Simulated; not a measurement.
Computed results, one entry a study.

Current across vacuum gaps: Ag(111) / 4.0 Å vacuum / Ag(111) and others. The cell holds 22 atoms: 22 Ag. Its edges and angles: a = 2.889 Å, b = 2.889 Å, c = 65.183 Å, α = 90.0°, β = 90.0°, γ = 120.0°. It derives from Ag. Regions: left lead, 11 atoms (11 Ag); right lead, 11 atoms (11 Ag). Vacuum lies along c. The calculation used plane-wave DFT, PBE, PAW files; density and current solved under bias between two reservoirs (Landauer), atoms on ideal sites; PAW set soft_1 (and 2 further levels or steps), with cutoff 420 eV, 8×8×1 k-mesh, Fermi-Dirac occupations, smearing width 0.1 eV, left face Ag(111), right face Ag(111), gap 4 A, plane to plane, PAW set soft 1 in one of its runs. The I/V at 0.4 V, gap 4 Å is 0.2699 G0 per cell and the I/V at 0.4 V, gap 5.5 Å is 0.02471 G0 per cell. The decay constant β between the two widest gaps is 1.59 Å⁻¹ and the apparent barrier ħ²β²/8m from the widest gaps is 2.42 eV. It took 2 runs, 7.3 min in all on 4 threads of Intel Xeon Platinum 8175M at 2.50GHz (Skylake/Cascade Lake), shared host (the runs of this entry). Between the two widest gaps the current (at 0.4 V) falls by a factor of 4.9 per ångström (β = 1.6 Å⁻¹), an apparent barrier of 2.4 eV. The gaps are counted from plane to plane of nuclei. The program's warnings: xc potential rough in thin density. That is far under a work function; overlap of the surface potentials can't be assumed to explain it, and resonant states of the two faces may carry the current.

[Hosts, paths, dates, database ids (printed as entryN), source tags and the programs' standing remarks are cut or masked in the printed files.]
